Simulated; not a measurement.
# Br on Ti(0001): change of the work function, part 2 of 4

Wanted: Δφ(θ) for Br/Ti(0001), starting from the fcc site.

Plane-wave DFT, PBE, built-in PAW.

So far, work function, upper face (eV): step 2 (the clean slab) 4.37.

### 3. Adsorbate added, k-mesh 4×4×1, coverage 0.111 ML

System of this step: Br/Ti(0001). The cell holds 37 atoms: 36 Ti and 1 Br. Its edges and angles: a = 8.850 Å, b = 8.850 Å, c = 27.249 Å, α = 90.0°, β = 90.0°, γ = 60.0°. Vacuum lies along c.

The clean slab as it ended is repeated in the plane and the adsorbate is set on one face; the cell's size fixes the coverage, and the k-mesh shrinks with it to keep the sampling density about even. Adsorbate and upper layers relax, since the dipole depends on the height.

input.yaml reads:

```yaml
crystal:
  lattice:
    - [8.8500000001, 0.0, 0.0]
    - [4.425, 7.6643248235, 0.0]
    - [0.0, 0.0, 27.2486425666]
  atoms:
    - { symbol: Ti, position: [0.2222222222, 0.2222222222, 0.3302916825] }
    - { symbol: Ti, position: [0.0, 0.0, 0.4162519278] }
    - { symbol: Ti, position: [0.2222222222, 0.2222222222, 0.5047078503] }
    - { symbol: Ti, position: [0.0, 0.0, 0.5842962136] }
    - { symbol: Ti, position: [0.2222222222, 0.5555555556, 0.3302916825] }
    - { symbol: Ti, position: [0.0, 0.3333333333, 0.4162519278] }
    - { symbol: Ti, position: [0.2222222222, 0.5555555556, 0.5047078503] }
    - { symbol: Ti, position: [0.0, 0.3333333333, 0.5842962136] }
    - { symbol: Ti, position: [0.2222222222, 0.8888888889, 0.3302916825] }
    - { symbol: Ti, position: [0.0, 0.6666666667, 0.4162519278] }
    - { symbol: Ti, position: [0.2222222222, 0.8888888889, 0.5047078503] }
    - { symbol: Ti, position: [0.0, 0.6666666667, 0.5842962136] }
    - { symbol: Ti, position: [0.5555555556, 0.2222222222, 0.3302916825] }
    - { symbol: Ti, position: [0.3333333333, 0.0, 0.4162519278] }
    - { symbol: Ti, position: [0.5555555556, 0.2222222222, 0.5047078503] }
    - { symbol: Ti, position: [0.3333333333, 0.0, 0.5842962136] }
    - { symbol: Ti, position: [0.5555555556, 0.5555555556, 0.3302916825] }
    - { symbol: Ti, position: [0.3333333333, 0.3333333333, 0.4162519278] }
    - { symbol: Ti, position: [0.5555555556, 0.5555555556, 0.5047078503] }
    - { symbol: Ti, position: [0.3333333333, 0.3333333333, 0.5842962136] }
    - { symbol: Ti, position: [0.5555555556, 0.8888888889, 0.3302916825] }
    - { symbol: Ti, position: [0.3333333333, 0.6666666667, 0.4162519278] }
    - { symbol: Ti, position: [0.5555555556, 0.8888888889, 0.5047078503] }
    - { symbol: Ti, position: [0.3333333333, 0.6666666667, 0.5842962136] }
    - { symbol: Ti, position: [0.8888888889, 0.2222222222, 0.3302916825] }
    - { symbol: Ti, position: [0.6666666667, 0.0, 0.4162519278] }
    - { symbol: Ti, position: [0.8888888889, 0.2222222222, 0.5047078503] }
    - { symbol: Ti, position: [0.6666666667, 0.0, 0.5842962136] }
    - { symbol: Ti, position: [0.8888888889, 0.5555555556, 0.3302916825] }
    - { symbol: Ti, position: [0.6666666667, 0.3333333333, 0.4162519278] }
    - { symbol: Ti, position: [0.8888888889, 0.5555555556, 0.5047078503] }
    - { symbol: Ti, position: [0.6666666667, 0.3333333333, 0.5842962136] }
    - { symbol: Ti, position: [0.8888888889, 0.8888888889, 0.3302916825] }
    - { symbol: Ti, position: [0.6666666667, 0.6666666667, 0.4162519278] }
    - { symbol: Ti, position: [0.8888888889, 0.8888888889, 0.5047078503] }
    - { symbol: Ti, position: [0.6666666667, 0.6666666667, 0.5842962136] }
    - { symbol: Br, position: [0.1111111111, 0.1111111111, 0.6697083175] }
kpoints:
  mp_grid: { grid: [4, 4, 1] }
hamiltonian:
  xc: pbe
scf:
  occupations: { method: fermi_dirac, width: 0.1 }
  convergence: { dr2_threshold: 1.0e-08 }
efield:
  axis: 3
  dipole_correction: true
  ramp_position: 0.97
  ramp_width: 0.06
relax:
  f_tol: 0.02
  max_steps: 60
  constraints:
    - { sites: [0, 1, 4, 5, 8, 9, 12, 13, 16, 17, 20, 21, 24, 25, 28, 29, 32, 33] }
output:
  write_potential: true
  write_density: true
  volumetric_format: npy
```

On the command line:

```bash
$ dft run input.yaml --threads 4 --pin off --max-ram 16384MiB --backend cpu --events-out ev --progress --plain --runs-dir out
```

Numbers of over 12 decimals in the logs are rounded to 6 here.

The log of the run:

```text
[...]
Crystal: 37 atoms, lattice volume = 1848.256 Å³
Basis set: ecut = 420 eV, 36133 PW (Γ), exchange–correlation on 120×120×384 points (8 copies of the dense FFT grid, shifted against one another)
Bands: 264, of which v1, the nominal top of the filled ones, is band 220 counted from 1 (219 counted from 0)
Symmetry: 6 space group operations
[...]
k-points: 4 of 16 (time reversal used)
[...]
SCF iter   1: F=—  HF=-92757.834891 eV  |F-HF|=—  |Δ(HF+E_count)|=         —  Δρ=5.15e-3  dr2=1.84e0  ethr=1.77e-3  p=0.012 e·Å  D=1.19e-3 V/Å  ΔV_dip=-0.03 eV  dr2_dipole=4.10e-2  V_vac-E_F(+/−)=4.04/4.07 eV  ⟨swp⟩=10.5  Hψ=5334  notcnv=0
[...]
SCF iter  10: F=-92757.786243 eV  HF=-92757.786243 eV  |F-HF|=1.17e-8  |Δ(HF+E_count)|=   2.54e-7  Δρ=4.60e-7  dr2=6.28e-9  ethr=2.28e-12  p=0.006 e·Å  D=5.91e-4 V/Å  ΔV_dip=-0.02 eV  dr2_dipole=2.21e-10  V_vac-E_F(+/−)=4.40/4.42 eV  ⟨swp⟩=15.0  Hψ=9984  notcnv=0
SCF 1 converged in 10 iterations: F = -92757.786243 eV  dr2 = 6.28e-9
[...]
relax step   1: F+E_penalty+E_count = -92757.78624263 eV  Δ(F+E_penalty+E_count) = +0.000e0 eV  max|allowed force component| = 1.267e0 eV/Å  Δτ_max = 0.0000 Å  (10 SCF iters, accepted)
[...]
SCF iter   1: F=—  HF=-92758.216128 eV  |F-HF|=—  |Δ(HF+E_count)|=         —  Δρ=5.51e-3  dr2=2.90e0  ethr=5.73e-4  p=0.006 e·Å  D=5.91e-4 V/Å  ΔV_dip=-0.02 eV  dr2_dipole=2.14e-1  V_vac-E_F(+/−)=4.41/4.43 eV  ⟨swp⟩=3.2  Hψ=3726  notcnv=0
[...]
eigensolver tolerance schedule calibrated: the retry pair's looser diagonalisation under-reported the residual by θ = 0.13 (0.18/decade); ethr = c·dr2/N_el runs at the constant in force after the calibration composes with the one it found (an armed cap, an earlier calibration), c = 3.0e-2
[...]
SCF iter   2: F=—  HF=-92758.081853 eV  |F-HF|=—  |Δ(HF+E_count)|=   1.34e-1  Δρ=2.04e-3  dr2=1.71e-1  ethr=2.01e-4  p=0.049 e·Å  D=4.79e-3 V/Å  ΔV_dip=-0.13 eV  dr2_dipole=5.35e-3  V_vac-E_F(+/−)=4.29/4.42 eV  ⟨swp⟩=2.8  Hψ=1504  notcnv=0
[...]
SCF iter  10: F=-92758.074057 eV  HF=-92758.074057 eV  |F-HF|=1.50e-8  |Δ(HF+E_count)|=   1.33e-7  Δρ=3.09e-7  dr2=2.96e-9  ethr=1.00e-12  p=0.050 e·Å  D=4.92e-3 V/Å  ΔV_dip=-0.13 eV  dr2_dipole=3.61e-10  V_vac-E_F(+/−)=4.29/4.42 eV  ⟨swp⟩=17.5  Hψ=9618  notcnv=0
SCF 2 converged in 10 iterations: F = -92758.074057 eV  dr2 = 2.96e-9
relax step   2: F+E_penalty+E_count = -92758.07405745 eV  Δ(F+E_penalty+E_count) = -2.878e-1 eV  max|allowed force component| = 5.147e-1 eV/Å  Δτ_max = 0.1949 Å  (10 SCF iters, accepted)
SCF iter   1: F=—  HF=-92758.127664 eV  |F-HF|=—  |Δ(HF+E_count)|=         —  Δρ=2.11e-3  dr2=3.51e-1  ethr=2.83e-3  p=0.050 e·Å  D=4.92e-3 V/Å  ΔV_dip=-0.13 eV  dr2_dipole=4.22e-3  V_vac-E_F(+/−)=4.29/4.43 eV  ⟨swp⟩=3.2  Hψ=1906  notcnv=0
[...]
SCF iter  10: F=-92758.102738 eV  HF=-92758.102738 eV  |F-HF|=1.15e-8  |Δ(HF+E_count)|=   4.32e-8  Δρ=2.59e-7  dr2=2.25e-9  ethr=2.28e-12  p=0.076 e·Å  D=7.39e-3 V/Å  ΔV_dip=-0.20 eV  dr2_dipole=3.49e-12  V_vac-E_F(+/−)=4.22/4.42 eV  ⟨swp⟩=13.0  Hψ=7792  notcnv=0
SCF 3 converged in 10 iterations: F = -92758.102738 eV  dr2 = 2.25e-9
[...]
relax step   3: F+E_penalty+E_count = -92758.10273841 eV  Δ(F+E_penalty+E_count) = -2.868e-2 eV  max|allowed force component| = 3.414e-1 eV/Å  Δτ_max = 0.1835 Å  (10 SCF iters, accepted)
SCF iter   1: F=—  HF=-92758.113254 eV  |F-HF|=—  |Δ(HF+E_count)|=         —  Δρ=6.20e-4  dr2=2.50e-2  ethr=5.98e-5  p=0.076 e·Å  D=7.39e-3 V/Å  ΔV_dip=-0.20 eV  dr2_dipole=1.68e-3  V_vac-E_F(+/−)=4.22/4.42 eV  ⟨swp⟩=3.0  Hψ=1688  notcnv=0
[...]
SCF iter   8: F=-92758.112330 eV  HF=-92758.112330 eV  |F-HF|=1.73e-8  |Δ(HF+E_count)|=   1.05e-7  Δρ=3.78e-7  dr2=5.84e-9  ethr=2.28e-12  p=0.067 e·Å  D=6.60e-3 V/Å  ΔV_dip=-0.18 eV  dr2_dipole=8.85e-10  V_vac-E_F(+/−)=4.24/4.42 eV  ⟨swp⟩=12.8  Hψ=8059  notcnv=0
SCF 4 converged in 8 iterations: F = -92758.112330 eV  dr2 = 5.84e-9
relax step   4: F+E_penalty+E_count = -92758.11233030 eV  Δ(F+E_penalty+E_count) = -9.592e-3 eV  max|allowed force component| = 1.268e-2 eV/Å  Δτ_max = 0.0522 Å  (8 SCF iters, accepted)
NSCF: frozen V_eff on 4 k-points
[...]
SCF converged after 8 iterations
Free energy (F): -92758.112330 eV
[...]
Internal energy: -92755.876505 eV  (E = F + TS)
E sigma→0 (E₀):  -92756.994418 eV
Entropy (-TS):   -2.235825 eV (-60.428 meV/atom)
Fermi energy:    1.930941 eV
Dipole field:    D = 0.006588 V/Å  (p = 0.067290 e·Å, saw-weighted, corrected)
Work function:   Φ+ = 4.2425 eV   Φ− = 4.4220 eV
[...]
--- Forces (eV/Å), atoms counted from 1 ---
  atom   1  Ti     0.00872908     0.00503973     0.61419222
  atom   2  Ti     0.02742365     0.01583305    -0.53151319
  atom   3  Ti     0.00155172     0.00089589     0.00949468
  atom   4  Ti    -0.00033681    -0.00019445    -0.01158071
  atom   5  Ti    -0.00345571     0.00199516     0.60206733
  atom   6  Ti     0.00000000    -0.03166610    -0.53151319
  atom   7  Ti    -0.00799297     0.00461474     0.00283467
  atom   8  Ti    -0.00000000     0.00038891    -0.01158071
  atom   9  Ti     0.00000000    -0.01007947     0.61419222
  atom  10  Ti     0.00773377    -0.00446509    -0.69216955
  atom  11  Ti     0.00000000    -0.00179178     0.00949468
  atom  12  Ti    -0.00534467     0.00308575     0.00473079
  atom  13  Ti     0.00000000    -0.00399031     0.60206733
  atom  14  Ti    -0.02742365     0.01583305    -0.53151319
  atom  15  Ti     0.00000000    -0.00922949     0.00283467
  atom  16  Ti     0.00033681    -0.00019445    -0.01158071
  atom  17  Ti     0.00345571     0.00199516     0.60206733
  atom  18  Ti    -0.03921132    -0.02263867    -0.57679656
  atom  19  Ti     0.00799297     0.00461474     0.00283467
  atom  20  Ti     0.01098047     0.00633958     0.00611859
  atom  21  Ti    -0.00482236     0.00278419     0.58018951
  atom  22  Ti    -0.00000000     0.04527733    -0.57679656
  atom  23  Ti     0.00713697    -0.00412053    -0.00851842
  atom  24  Ti     0.00000000    -0.01267915     0.00611859
  atom  25  Ti    -0.00872908     0.00503973     0.61419222
  atom  26  Ti    -0.00000000     0.00893019    -0.69216955
  atom  27  Ti    -0.00155172     0.00089589     0.00949468
  atom  28  Ti     0.00000000    -0.00617149     0.00473079
  atom  29  Ti     0.00000000    -0.00556838     0.58018951
  atom  30  Ti     0.03921132    -0.02263867    -0.57679656
  atom  31  Ti    -0.00000000     0.00824106    -0.00851842
  atom  32  Ti    -0.01098047     0.00633958     0.00611859
  atom  33  Ti     0.00482236     0.00278419     0.58018951
  atom  34  Ti    -0.00773377    -0.00446509    -0.69216955
  atom  35  Ti    -0.00713697    -0.00412053    -0.00851842
  atom  36  Ti     0.00534467     0.00308575     0.00473079
  atom  37  Br    -0.00000000    -0.00000000     0.00292412
  max |Σ_I F_I| component: 7.21e-5 eV/Å
--- Band table (eV) ---
  k-point 0: bands = [... 216 lower, 1.9277, 1.9381, 1.9381, 1.9456, 1.9942, 2.0039, 2.0039, 2.0167, ... 40 higher]
  k-point 1: bands = [... 216 lower, 1.8727, 1.8829, 1.9125, 1.9364, 1.9430, 1.9902, 2.0255, 2.0293, ... 40 higher]
  k-point 2: bands = [... 216 lower, 1.8591, 1.8698, 1.9324, 1.9469, 1.9648, 1.9745, 1.9917, 2.0626, ... 40 higher]
  k-point 3: bands = [... 216 lower, 1.8081, 1.8883, 1.9157, 1.9310, 1.9465, 1.9860, 2.0087, 2.0130, ... 40 higher]
--- Relaxed structure (4 steps of the walk, 4 accepted, 0 SCFs on fresh bases) ---
  F+E_penalty+E_count = -92758.11233030 eV   max|allowed force component| = 1.268e-2 eV/Å
  atoms:
    - { symbol: Ti, position: [0.222222, 0.222222, 0.330292] }
    - { symbol: Ti, position: [1.1111101403313757e-11, 1.111110140331376e-11, 0.416252] }
    - { symbol: Ti, position: [0.221443, 0.221443, 0.506227] }
    - { symbol: Ti, position: [-0.00644846, -0.00644846, 0.585490] }
    - { symbol: Ti, position: [0.222222, 0.555556, 0.330292] }
    - { symbol: Ti, position: [1.1111112030448567e-11, 0.333333, 0.416252] }
    - { symbol: Ti, position: [0.221363, 0.555985, 0.503921] }
    - { symbol: Ti, position: [-0.00644846, 0.346230, 0.585490] }
    - { symbol: Ti, position: [0.222222, 0.888889, 0.330292] }
    - { symbol: Ti, position: [-2.2222279572048365e-11, 0.666667, 0.416252] }
    - { symbol: Ti, position: [0.221443, 0.890448, 0.506227] }
    - { symbol: Ti, position: [-0.00219775, 0.667766, 0.583085] }
    - { symbol: Ti, position: [0.555556, 0.222222, 0.330292] }
    - { symbol: Ti, position: [0.333333, 1.111110140331376e-11, 0.416252] }
    - { symbol: Ti, position: [0.555985, 0.221363, 0.503921] }
    - { symbol: Ti, position: [0.346230, -0.00644846, 0.585490] }
    - { symbol: Ti, position: [0.555556, 0.555556, 0.330292] }
    - { symbol: Ti, position: [0.333333, 0.333333, 0.416252] }
    - { symbol: Ti, position: [0.555985, 0.555985, 0.503921] }
    - { symbol: Ti, position: [0.336230, 0.336230, 0.584011] }
    - { symbol: Ti, position: [0.555556, 0.888889, 0.330292] }
    - { symbol: Ti, position: [0.333333, 0.666667, 0.416252] }
    - { symbol: Ti, position: [0.555482, 0.888926, 0.502943] }
    - { symbol: Ti, position: [0.336230, 0.660874, 0.584011] }
    - { symbol: Ti, position: [0.888889, 0.222222, 0.330292] }
    - { symbol: Ti, position: [0.666667, -2.2222234688031946e-11, 0.416252] }
    - { symbol: Ti, position: [0.890448, 0.221443, 0.506227] }
    - { symbol: Ti, position: [0.667766, -0.00219775, 0.583085] }
    - { symbol: Ti, position: [0.888889, 0.555556, 0.330292] }
    - { symbol: Ti, position: [0.666667, 0.333333, 0.416252] }
    - { symbol: Ti, position: [0.888926, 0.555482, 0.502943] }
    - { symbol: Ti, position: [0.660874, 0.336230, 0.584011] }
    - { symbol: Ti, position: [0.888889, 0.888889, 0.330292] }
    - { symbol: Ti, position: [0.666667, 0.666667, 0.416252] }
    - { symbol: Ti, position: [0.888926, 0.888926, 0.502943] }
    - { symbol: Ti, position: [0.667766, 0.667766, 0.583085] }
    - { symbol: Br, position: [0.111111, 0.111111, 0.657738] }
```

Run time: 8.8 min. Hardware: 4 threads of Arm Neoverse V1, shared host; peak memory 8 GiB; 24 min of CPU time.

This run has no spin polarisation although its electron count is odd.

The steps of the relaxation:

```csv
step,energy less that of the first step (eV),largest force component (eV/Å)
1,0.0000,1.2665
2,-0.2878,0.5147
3,-0.3165,0.3414
4,-0.3261,0.0127
```

The run keeps the 6 symmetry operations that it works with, so distortions that break them were not tested.

The atoms that moved most (Å):

```csv
atom,dx,dy,dz,length
Br37,0.000,0.000,-0.326,0.326
Ti4,-0.086,-0.049,0.033,0.104
Ti8,0.000,0.099,0.033,0.104
Ti16,0.086,-0.049,0.033,0.104
Ti23,0.000,0.000,-0.048,0.048
Ti35,0.000,0.000,-0.048,0.048
Ti31,0.000,-0.001,-0.048,0.048
Ti24,0.000,-0.044,-0.008,0.045
```

The relaxed structure:

```xyz
37
Lattice="8.8500 0.0000 0.0000 4.4250 7.6643 0.0000 0.0000 0.0000 27.2486" Properties=species:S:1:pos:R:3
Ti    2.9500    1.7032    9.0000
Ti    0.0000    0.0000   11.3423
Ti    2.9397    1.6972   13.7940
Ti   -0.0856   -0.0494   15.9538
Ti    4.4250    4.2580    9.0000
Ti    1.4750    2.5548   11.3423
Ti    4.4193    4.2613   13.7312
Ti    1.4750    2.6536   15.9538
Ti    5.9000    6.8127    9.0000
Ti    2.9500    5.1095   11.3423
Ti    5.9000    6.8247   13.7940
Ti    2.9354    5.1180   15.8883
Ti    5.9000    1.7032    9.0000
Ti    2.9500    0.0000   11.3423
Ti    5.9000    1.6966   13.7312
Ti    3.0356   -0.0494   15.9538
Ti    7.3750    4.2580    9.0000
Ti    4.4250    2.5548   11.3423
Ti    7.3807    4.2613   13.7312
Ti    4.4634    2.5770   15.9135
Ti    8.8500    6.8127    9.0000
Ti    5.9000    5.1095   11.3423
Ti    8.8495    6.8130   13.7045
Ti    5.9000    5.0652   15.9135
Ti    8.8500    1.7032    9.0000
Ti    5.9000    0.0000   11.3423
Ti    8.8603    1.6972   13.7940
Ti    5.9000   -0.0168   15.8883
Ti   10.3250    4.2580    9.0000
Ti    7.3750    2.5548   11.3423
Ti   10.3250    4.2574   13.7045
Ti    7.3366    2.5770   15.9135
Ti   11.8000    6.8127    9.0000
Ti    8.8500    5.1095   11.3423
Ti   11.8005    6.8130   13.7045
Ti    8.8646    5.1180   15.8883
Br    1.4750    0.8516   17.9225
```

Numbers from this step:

```yaml
energy_at_zero_smearing: -92756.9944 eV
work_function_upper_face: 4.242 eV
work_function_lower_face: 4.422 eV
dipole_along_the_normal: 0.06729 e·Å
step_between_the_vacuum_levels: -0.1795 eV
```

Running mean over 2.342 Å of the planar mean; the ramp of the sawtooth is left out. Electron's electrostatic potential energy less the Fermi level against z:

```csv
z (Å),electron's electrostatic potential energy less the Fermi level (eV)
4,4.42
5,4.40
6,4.24
7,2.89
8,-3.13
9,-6.74
10,-6.60
11,-6.58
12,-6.42
13,-6.36
14,-6.92
15,-7.61
16,-6.86
17,-3.52
18,1.72
19,3.33
20,4.17
21,4.24
22,4.24
23,4.24
24,4.24
```

The relaxation took 4 steps and lowered the energy by 0.33 eV; the largest force on the free atoms ends at 0.013 eV/Å.

The covered face has 4.24 eV, -0.13 eV against the clean one; the bare back face has moved by -0.00 eV, a measure of how thin the slab is.

(Part 2 of 4 ends here.)

[Logs are printed without paths, hosts, clocks, repeated set-up lines and the standing remarks that a program may print on its own settings, such as how far it seeks lower states.]

[Hosts, paths, dates, database ids (printed as entryN), source tags and the programs' standing remarks are cut or masked in the printed files.]

[Maps of the electrostatic potential energy from the program leave out the sawtooth potential of an applied field or a dipole correction, so their vacuum need not be flat; planar profiles and work functions include it.]
